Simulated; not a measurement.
# 1T-SiTe2 bilayer (AA) in a perpendicular field, part 3 of 4

Wanted: the out-of-plane response of the 1T-SiTe2 bilayer (AA). A positive field points along +c.

Plane-wave DFT, PBE-D4, built-in PAW (the session's first sound run).

So far. Step 8 (Single point, field -0.25 V/Å): The dipole is -0.210 e·Å. Step 9 (Response, atoms held): The induced dipole is that of a conductor 12.49 Å thick.

**10. Field on, atoms free, field 0.1 V/Å**

This step: plane-wave DFT, PBE-D4, built-in PAW.

Now the atoms may follow the field. A weak field makes forces of meV/Å to tens of meV/Å, so the force tolerance is set well below the usual one.

Contents of input.yaml:

```yaml
crystal:
  lattice:
    - [3.7453729585, 0.0, 0.0]
    - [-1.8726864792, 3.2435881287, 0.0]
    - [0.0, 0.0, 27.8220154175]
  atoms:
    - { symbol: Te, position: [0.6666666667, 0.3333333333, 0.3234848326] }
    - { symbol: Si, position: [0.0, 0.0, 0.3820128601] }
    - { symbol: Te, position: [0.3333333333, 0.6666666667, 0.4404720203] }
    - { symbol: Te, position: [0.6666666667, 0.3333333333, 0.5595279797] }
    - { symbol: Si, position: [0.0, 0.0, 0.6179871399] }
    - { symbol: Te, position: [0.3333333333, 0.6666666667, 0.6765151674] }
kpoints:
  mp_grid: { grid: [12, 12, 1] }
hamiltonian:
  xc: pbe
  dispersion: d4
scf:
  occupations: { method: fermi_dirac, width: 0.02585 }
  convergence: { dr2_threshold: 1.0e-10 }
efield:
  axis: 3
  dipole_correction: true
  ramp_position: 0.9669
  ramp_width: 0.0661
  amplitude: 0.1
relax:
  f_tol: 0.001
  max_steps: 60
output:
  write_potential: true
  write_density: true
  volumetric_format: npy
```

On the command line:

```bash
$ dft run input.yaml --threads 4 --pin off --max-ram 6144MiB --backend cpu --events-out ev --progress --plain --runs-dir out
```

Numbers of over 12 decimals in the logs are rounded to 6 here.

Output:

```text
[...]
Crystal: 6 atoms, lattice volume = 337.994 Å³
Basis set: ecut = 420 eV, 6633 PW (Γ), exchange–correlation on 54×54×384 points (8 copies of the dense FFT grid, shifted against one another)
Bands: 44, of which v1, the nominal top of the filled ones, is band 36 counted from 1 (35 counted from 0)
Symmetry: 6 space group operations
k-points: 19 of 144 (time reversal used)
[...]
SCF iter  11: F=-29193.575869 eV  HF=-29193.575869 eV  |F-HF|=4.00e-11  |Δ(HF+E_count)|=  6.29e-10  Δρ=5.14e-8  dr2=2.15e-11  ethr=1.00e-12  p=0.084 e·Å  D=4.48e-2 V/Å  ΔV_dip=-1.25 eV  dr2_dipole=2.41e-12  V_vac-E_F(+/−)=5.38/4.10 eV  ⟨swp⟩=7.5  Hψ=4155  notcnv=0
SCF 1 converged in 11 iterations: F = -29193.575869 eV  dr2 = 2.15e-11
[...]
relax step   1: F+E_penalty+E_count = -29193.57586931 eV  Δ(F+E_penalty+E_count) = +0.000e0 eV  max|allowed force component| = 1.440e-2 eV/Å  Δτ_max = 0.0000 Å  (11 SCF iters, accepted)
[...]
SCF iter   8: F=-29193.575809 eV  HF=-29193.575809 eV  |F-HF|=4.73e-11  |Δ(HF+E_count)|=  6.18e-11  Δρ=3.42e-8  dr2=7.23e-12  ethr=1.00e-12  p=0.084 e·Å  D=4.51e-2 V/Å  ΔV_dip=-1.26 eV  dr2_dipole=2.65e-14  V_vac-E_F(+/−)=5.37/4.10 eV  ⟨swp⟩=6.1  Hψ=4003  notcnv=0
SCF 2 converged in 8 iterations: F = -29193.575809 eV  dr2 = 7.23e-12
[...]
relax step   2: F+E_penalty+E_count = -29193.57580886 eV  Δ(F+E_penalty+E_count) = +6.045e-5 eV  max|allowed force component| = 2.493e-2 eV/Å  Δτ_max = 0.0128 Å  (8 SCF iters, rejected (line search))
SCF iter   1: F=—  HF=-29193.575873 eV  |F-HF|=—  |Δ(HF+E_count)|=         —  Δρ=2.11e-4  dr2=1.53e-4  ethr=2.16e-6  p=0.084 e·Å  D=4.51e-2 V/Å  ΔV_dip=-1.26 eV  dr2_dipole=1.28e-5  V_vac-E_F(+/−)=5.37/4.10 eV  ⟨swp⟩=3.0  Hψ=1704  notcnv=0  defer=45
[...]
SCF iter   8: F=-29193.575900 eV  HF=-29193.575900 eV  |F-HF|=6.18e-11  |Δ(HF+E_count)|=  3.27e-11  Δρ=2.05e-8  dr2=2.31e-12  ethr=1.00e-12  p=0.084 e·Å  D=4.49e-2 V/Å  ΔV_dip=-1.25 eV  dr2_dipole=5.32e-16  V_vac-E_F(+/−)=5.38/4.10 eV  ⟨swp⟩=6.9  Hψ=3635  notcnv=0
SCF 3 converged in 8 iterations: F = -29193.575900 eV  dr2 = 2.31e-12
relax step   3: F+E_penalty+E_count = -29193.57590037 eV  Δ(F+E_penalty+E_count) = -3.105e-5 eV  max|allowed force component| = 2.299e-3 eV/Å  Δτ_max = 0.0046 Å  (8 SCF iters, accepted)
[...]
relax step   4: F+E_penalty+E_count = -29193.57590067 eV  Δ(F+E_penalty+E_count) = -3.069e-7 eV  max|allowed force component| = 1.449e-3 eV/Å  Δτ_max = 0.0001 Å  (5 SCF iters, accepted)
SCF iter   1: F=—  HF=-29193.575923 eV  |F-HF|=—  |Δ(HF+E_count)|=         —  Δρ=4.97e-6  dr2=1.68e-7  ethr=2.92e-9  p=0.084 e·Å  D=4.50e-2 V/Å  ΔV_dip=-1.25 eV  dr2_dipole=4.74e-8  V_vac-E_F(+/−)=5.38/4.10 eV  ⟨swp⟩=2.1  Hψ=1450  notcnv=0  defer=45
[...]
SCF iter   5: F=-29193.575901 eV  HF=-29193.575901 eV  |F-HF|=1.46e-11  |Δ(HF+E_count)|=  1.64e-10  Δρ=4.12e-8  dr2=7.05e-12  ethr=1.00e-12  p=0.084 e·Å  D=4.50e-2 V/Å  ΔV_dip=-1.25 eV  dr2_dipole=1.34e-13  V_vac-E_F(+/−)=5.38/4.10 eV  ⟨swp⟩=7.7  Hψ=4209  notcnv=0
SCF 5 converged in 5 iterations: F = -29193.575901 eV  dr2 = 7.05e-12
relax step   5: F+E_penalty+E_count = -29193.57590086 eV  Δ(F+E_penalty+E_count) = -1.851e-7 eV  max|allowed force component| = 3.192e-4 eV/Å  Δτ_max = 0.0002 Å  (5 SCF iters, accepted)
[...]
the band table was solved once a step of the walk had ended and its energy, with any forces and stress, was formed, with the checks that follow a solve (4441 applications of the Hamiltonian). They found nothing against the state; the energy, forces and stress were not computed again (output.eigenvalues in the input reference)
SCF converged after 5 iterations
Free energy (F): -29193.575901 eV
[...]
Internal energy: -29193.572364 eV  (E = F + TS)
E sigma→0 (E₀):  -29193.574132 eV
Entropy (-TS):   -0.003537 eV (-0.590 meV/atom)
Fermi energy:    1.837218 eV
Dipole field:    D = 0.044961 V/Å  (p = 0.083981 e·Å, saw-weighted, corrected)
Work function:   not extracted (applied field tilts the vacuum); planar V_es + V_field profile in the machine report
[...]
--- Forces (eV/Å), atoms counted from 1 ---
  atom   1  Te     0.00000000     0.00000000    -0.00000286
  atom   2  Si    -0.00000000     0.00000000    -0.00007823
  atom   3  Te    -0.00000000     0.00000000     0.00021166
  atom   4  Te     0.00000000     0.00000000    -0.00031894
  atom   5  Si     0.00000000    -0.00000000    -0.00008238
  atom   6  Te    -0.00000000     0.00000000     0.00027235
  max |Σ_I F_I| component: 1.60e-6 eV/Å
--- Band table (eV; the first three rows and the last of 19) ---
  k-point 0: bands = [... 32 lower, 1.8649, 1.8649, 1.9403, 1.9403, 3.1664, 3.7363, 5.0416, 5.0600, ... 4 higher]
  k-point 1: bands = [... 32 lower, 1.4232, 1.4542, 2.0200, 2.1118, 3.7817, 4.0389, 4.8960, 4.9670, ... 4 higher]
  k-point 2: bands = [... 32 lower, 0.3766, 0.9095, 1.9803, 2.1229, 3.3972, 3.6833, 5.0223, 5.4866, ... 4 higher]
  k-point 18: bands = [... 32 lower, -0.0660, -0.0627, 0.6269, 0.6333, 2.0092, 2.6789, 5.3836, 5.3874, ... 4 higher]
--- Relaxed structure (5 steps of the walk, 4 accepted, 0 SCFs on fresh bases) ---
  F+E_penalty+E_count = -29193.57590086 eV   max|allowed force component| = 3.192e-4 eV/Å
  atoms:
    - { symbol: Te, position: [0.666667, 0.333333, 0.323337] }
    - { symbol: Si, position: [0, 0, 0.381906] }
    - { symbol: Te, position: [0.333333, 0.666667, 0.440352] }
    - { symbol: Te, position: [0.666667, 0.333333, 0.559598] }
    - { symbol: Si, position: [0, 0, 0.618131] }
    - { symbol: Te, position: [0.333333, 0.666667, 0.676677] }
```

Elapsed: 27 s, on 4 threads of Intel Xeon Platinum 8259CL at 2.50GHz (Skylake/Cascade Lake), shared host; peak memory 0.84 GiB; 1.7 min of CPU time.

Hardly anything moved in the relaxation; the energy changed by under 0.2 meV an atom.

This step gave:

```
energy at zero smearing : -29193.5741 eV
dipole along the normal : 0.08398 e·Å
```

The relaxation took 5 steps and lowered the energy by 3.2e-5 eV; the largest force on the free atoms ends at 3.2e-4 eV/Å.

The dipole is 0.0840 e·Å.

**11. Relaxing in the field, field -0.1 V/Å**

The opposite sign, again from the field-free geometry; the difference of the two cancels what relaxes without a field.

input.yaml: that of step 10 with these lines changed.

```diff
@@ -25,3 +25,3 @@
   ramp_width: 0.0661
-  amplitude: 0.1
+  amplitude: -0.1
 relax:
```

Output:

```text
[...]
Crystal: 6 atoms, lattice volume = 337.994 Å³
Basis set: ecut = 420 eV, 6633 PW (Γ), exchange–correlation on 54×54×384 points (8 copies of the dense FFT grid, shifted against one another)
Bands: 44, of which v1, the nominal top of the filled ones, is band 36 counted from 1 (35 counted from 0)
Symmetry: 6 space group operations
k-points: 19 of 144 (time reversal used)
[...]
F+E_penalty+E_count = -29193.57590088 eV   max|allowed force component| = 3.191e-4 eV/Å
  atoms:
    - { symbol: Te, position: [0.666667, 0.333333, 0.323323] }
    - { symbol: Si, position: [0, 0, 0.381869] }
    - { symbol: Te, position: [0.333333, 0.666667, 0.440402] }
    - { symbol: Te, position: [0.666667, 0.333333, 0.559648] }
    - { symbol: Si, position: [0, 0, 0.618094] }
    - { symbol: Te, position: [0.333333, 0.666667, 0.676663] }
[key lines of the parts left out:]
SCF converged after 5 iterations
Free energy (F): -29193.575901 eV
Fermi energy:    1.837065 eV
Dipole field:    D = -0.044961 V/Å  (p = -0.083981 e·Å, saw-weighted, corrected)
```

Wall time 27 s (4 threads); peak memory 0.83 GiB.

No atom moved by 0.005 Å in the relaxation.

Numbers from this step:

| Quantity | Value |
| --- | --- |
| dipole along the normal | -0.08398 e·Å |

The relaxation took 5 steps and lowered the energy by 3.2e-5 eV; the largest force on the free atoms ends at 3.2e-4 eV/Å.

The dipole is -0.0840 e·Å.

**12. Response, atoms relaxed**

This step: plane-wave DFT, PBE-D4, built-in PAW; response to a field along the normal, atoms relaxed.

The same analysis on the two relaxed runs holds the ionic part too; their mesh is coarser, so small differences from the held value can come from that.

Numbers from this step:

| Property | Result |
| --- | --- |
| equivalent conductor thickness p/(ε₀AE) | 12.51 Å |
| distance between the outer atoms | 9.831 Å |

Dipole of the cell against applied field:

```tsv
applied field (V/Å)	dipole of the cell (e·Å)
-0.1000	-0.0840
0.1000	0.0840
```

The local field over applied field oscillates, so the rows of the table below give means over windows of 1 Å about each position, cut where the curve ends. Its maxima inside the range that stand out by 2 % of the span (Å: value): 10.7: 0.00566, 12.5: 0.0653, 13.9: 0.0563, 15.4: 0.0653, 17.1: 0.00566. Its minima: 10.1: -0.0435, 11.3: -0.0389, 13.3: -0.0257, 14.5: -0.0257, 16.5: -0.0389, 17.7: -0.0435.

Local field over the applied field, running mean. From the potentials at -0.1 and 0.1 V/Å; running mean over 2.5 Å. Table of local field over applied field by z; means over each step:

z (Å), local field over applied field and a bar from the least value:
```
        5      0.990 ##############################
        6      0.932 ############################
        7      0.720 ######################
        8      0.386 ############
        9      0.108 ####
       10     -0.024 
       11     -0.015 
       12      0.037 ##
       13      0.013 #
       14      0.023 #
       15      0.026 #
       16      0.020 #
       17     -0.013 
       18     -0.017 
       19      0.148 #####
       20      0.445 ##############
       21      0.773 ########################
       22      0.950 #############################
       23      0.993 ##############################
```

Electrons, planar mean, per unit field. Induced electron density against z:

z (Å), induced electron density (e/Å³ per V/Å) and a bar from the least value:
```
      4.5     0.0000 ###############
      5.0     0.0000 ###############
      5.5     0.0001 ################
      6.0     0.0003 ################
      6.5     0.0008 ################
      7.0     0.0017 #################
      7.5     0.0029 ###################
      8.0     0.0024 ##################
      8.5    -0.0019 #############
      9.0     0.0006 ################
      9.5     0.0028 ###################
     10.0    -0.0003 ###############
     10.5     0.0002 ################
     11.0     0.0020 ##################
     11.5     0.0055 ######################
     12.0     0.0125 ##############################
     12.5    -0.0119 ##
     13.0    -0.0047 ##########
     13.5    -0.0013 ##############
     14.0     0.0003 ################
     14.5     0.0020 ##################
     15.0     0.0094 ##########################
     15.5     0.0042 ####################
     16.0    -0.0133 
     16.5    -0.0034 ###########
     17.0    -0.0012 ##############
     17.5     0.0002 ################
     18.0    -0.0002 ###############
     18.5    -0.0035 ###########
     19.0     0.0018 #################
     19.5     0.0001 ################
     20.0    -0.0030 ############
     20.5    -0.0025 #############
     21.0    -0.0013 ##############
     21.5    -0.0006 ###############
     22.0    -0.0002 ###############
     22.5    -0.0001 ###############
     23.0     0.0000 ###############
     23.5     0.0000 ###############
```

The induced dipole is that of a conductor 12.51 Å thick.

**13. With spin-orbit coupling, k-mesh 12×12×1**

This step: plane-wave DFT, PBE, fully relativistic PAW with spin-orbit coupling.

Heavy atoms split their bands by spin-orbit coupling, so this run uses fully relativistic files and two-component states.

input.yaml, the sections that differ from step 11:

```yaml
kpoints:
  mp_grid: { grid: [12, 12, 1] }
  band_path: { path: [[0, 0, 0], [0.12, 0, 0]], npoints: 24 }
hamiltonian:
  xc: pbe
  pseudopotentials: { kind: paw_fr }
magnetization:
  noncollinear: true
  spin_orbit: true
scf:
  occupations: { method: fermi_dirac, width: 0.02585 }
  convergence: { dr2_threshold: 1.0e-09 }
efield:
  axis: 3
  dipole_correction: true
  ramp_position: 0.97
  ramp_width: 0.06
  amplitude: 0
# crystal, output: as in step 11
# relax: removed
```

Output:

```text
[...]
non-collinear run that drives no moment, with spin-orbit: no starting moment large enough to seed its density (crystal.atoms[].spin), no starting occupations that ask for one, no magnetisation constraint and no magnetic field, so the semilocal B_xc is pinned to zero
Crystal: 6 atoms, lattice volume = 337.994 Å³
Basis set: ecut = 420 eV, 6633 PW (Γ)
Bands: 88, of which v1, the nominal top of the filled ones, is band 72 counted from 1 (71 counted from 0)
Symmetry: 6 space group operations + 6 with time reversal
k-points: 19 of 144 (time reversal used)
Projection manifold: j_resolved (fully-relativistic pseudo-atomic orbitals)
[...]
SCF iter   1: F=—  HF=-29202.155315 eV  |F-HF|=—  |Δ(HF+E_count)|=         —  Δρ=1.41e-2  dr2=1.11e0  dr2_m=0.00e0 (ungated)  ethr=1.49e-3  |M|=0.00e0 ∫|m|=0.00e0 μB  |m|>n=0.0e0 m-floor=0.0e0 τ_xc=0.0e0  β_m=1.00  p=0.000 e·Å  D=2.09e-13 V/Å  ΔV_dip=-0.00 eV  dr2_dipole=2.07e-10  V_vac-E_F(+/−)=5.43/5.43 eV  ⟨swp⟩=1.9  Hψ=10841  notcnv=0
[...]
spin=Noncollinear: LDOS preconditioning applied to the charge; magnetization (m_x, m_y, m_z) channels mix plain (no charge-response kernel on spin).
SCF iter   2: F=—  HF=-29202.252847 eV  |F-HF|=—  |Δ(HF+E_count)|=   9.75e-2  Δρ=8.24e-3  dr2=1.33e0  dr2_m=0.00e0 (ungated)  ethr=1.49e-3  |M|=0.00e0 ∫|m|=0.00e0 μB  |m|>n=0.0e0 m-floor=0.0e0 τ_xc=0.0e0  β_m=0.80  p=-0.000 e·Å  D=-6.81e-6 V/Å  ΔV_dip=0.00 eV  dr2_dipole=1.28e-9  V_vac-E_F(+/−)=4.05/4.05 eV  ⟨swp⟩=5.7  Hψ=4822  notcnv=0  defer=74
[...]
SCF iter  10: F=-29201.986418 eV  HF=-29201.986418 eV  |F-HF|=1.46e-11  |Δ(HF+E_count)|=  3.86e-10  Δρ=1.06e-7  dr2=3.45e-11  dr2_m=0.00e0 (ungated)  ethr=1.39e-12  |M|=0.00e0 ∫|m|=0.00e0 μB  |m|>n=0.0e0 m-floor=0.0e0 τ_xc=0.0e0  p=-0.000 e·Å  D=-3.23e-8 V/Å  ΔV_dip=0.00 eV  dr2_dipole=8.21e-15  V_vac-E_F(+/−)=4.69/4.69 eV  ⟨swp⟩=13.2  Hψ=6381  notcnv=0
SCF 1 converged in 10 iterations: F = -29201.986418 eV  dr2 = 3.45e-11
[...]
SCF converged after 10 iterations
Magnetization: |M| = 0.0000 μB,  M = (+0.0000, +0.0000, +0.0000) μB
Absolute magnetization: 0.0000 μB (∫|m|)
  site 0: m = (+0.0000, +0.0000, +0.0000) μB, |m| = 0.0000 μB  (R = 1.12 Å)
  site 1: m = (+0.0000, +0.0000, +0.0000) μB, |m| = 0.0000 μB  (R = 1.12 Å)
  site 2: m = (+0.0000, +0.0000, +0.0000) μB, |m| = 0.0000 μB  (R = 1.12 Å)
  site 3: m = (+0.0000, +0.0000, +0.0000) μB, |m| = 0.0000 μB  (R = 1.12 Å)
  site 4: m = (+0.0000, +0.0000, +0.0000) μB, |m| = 0.0000 μB  (R = 1.12 Å)
  site 5: m = (+0.0000, +0.0000, +0.0000) μB, |m| = 0.0000 μB  (R = 1.12 Å)
Free energy (F): -29201.986418 eV
[...]
Internal energy: -29201.981507 eV  (E = F + TS)
E sigma→0 (E₀):  -29201.983962 eV
Entropy (-TS):   -0.004910 eV (-0.818 meV/atom)
Fermi energy:    1.906835 eV
Dipole field:    D = 0.000000 V/Å  (p = 0.000000 e·Å, saw-weighted, corrected)
Work function:   Φ+ = 4.6927 eV   Φ− = 4.6928 eV
[...]
--- Band table (eV; the first three rows and the last of 19) ---
  k-point 0: bands = [... 68 lower, 2.1815, 2.1815, 2.2590, 2.2590, 3.2161, 3.2161, 3.7806, 3.7806, ... 12 higher]
  k-point 1: bands = [... 68 lower, 2.0652, 2.0652, 2.1479, 2.1479, 3.7997, 3.7997, 4.0469, 4.0469, ... 12 higher]
  k-point 2: bands = [... 68 lower, 1.9689, 1.9689, 2.1337, 2.1337, 3.4287, 3.4287, 3.7160, 3.7160, ... 12 higher]
  k-point 18: bands = [... 68 lower, 0.5507, 0.5507, 0.7152, 0.7152, 2.0233, 2.0233, 2.6981, 2.6981, ... 12 higher]
```

It took 88 s on 4 threads; peak memory 2.9 GiB.

Numbers from this step:

```
energy at zero smearing   : -29201.9840 eV
work function, upper face : 4.693 eV
dipole along the normal   : 1.15e-7 e·Å
```

The electronic bands at the labelled points (eV, zero at the Fermi level):

```tsv
point	band 65	band 66	band 67	band 68	band 69	band 70	band 71	band 72
Γ	-0.38	-0.38	-0.34	-0.34	0.27	0.27	0.35	0.35
halfway	-0.28	-0.28	-0.25	-0.25	0.18	0.18	0.24	0.24
end	-0.83	-0.83	-0.72	-0.72	0.14	0.14	0.26	0.26
```

The work function of the upper face is 4.69 eV.

**14. With spin-orbit coupling, k-mesh 12×12×1, field 0.3 V/Å**

The same in a field along the normal.

input.yaml: that of step 13 with these lines changed.

```diff
@@ -27,5 +27,5 @@
   dipole_correction: true
-  ramp_position: 0.97
-  ramp_width: 0.06
-  amplitude: 0
+  ramp_position: 0.9644
+  ramp_width: 0.0713
+  amplitude: 0.3
 output:
```

Output:

```text
[...]
Crystal: 6 atoms, lattice volume = 337.994 Å³
Basis set: ecut = 420 eV, 6633 PW (Γ)
Bands: 88, of which v1, the nominal top of the filled ones, is band 72 counted from 1 (71 counted from 0)
Symmetry: 6 space group operations + 6 with time reversal
k-points: 19 of 144 (time reversal used)
[...]
k-point 0: bands = [... 68 lower, 2.1746, 2.1746, 2.2571, 2.2571, 3.2070, 3.2070, 3.7752, 3.7752, ... 12 higher]
  k-point 1: bands = [... 68 lower, 2.0579, 2.0586, 2.1453, 2.1466, 3.7817, 3.7937, 4.0434, 4.0441, ... 12 higher]
  k-point 2: bands = [... 68 lower, 1.9623, 1.9638, 2.1304, 2.1308, 3.4221, 3.4241, 3.7121, 3.7128, ... 12 higher]
  k-point 18: bands = [... 68 lower, 0.5353, 0.5591, 0.7012, 0.7221, 2.0179, 2.0183, 2.6944, 2.6944, ... 12 higher]
[key lines of the parts left out:]
SCF converged after 10 iterations
Magnetization: |M| = 0.0000 μB,  M = (+0.0000, +0.0000, +0.0000) μB
Free energy (F): -29202.024074 eV
Fermi energy:    1.902595 eV
Dipole field:    D = 0.134418 V/Å  (p = 0.251076 e·Å, saw-weighted, corrected)
```

Elapsed: 88 s, on 4 threads; peak memory 2.9 GiB; 5.7 min of CPU time.

Numbers from this step:

```
energy at zero smearing : -29202.0216 eV
dipole along the normal : 0.2511 e·Å
```

The dipole is 0.251 e·Å.

(Part 3 of 4 ends here.)

[Logs are printed without paths, hosts, clocks, repeated set-up lines and the standing remarks that a program may print on its own settings, such as how far it seeks lower states.]

[Hosts, paths, dates, database ids (printed as entryN), source tags and the programs' standing remarks are cut or masked in the printed files.]

[Maps of the electrostatic potential energy from the program leave out the sawtooth potential of an applied field or a dipole correction, so their vacuum need not be flat; planar profiles and work functions include it.]
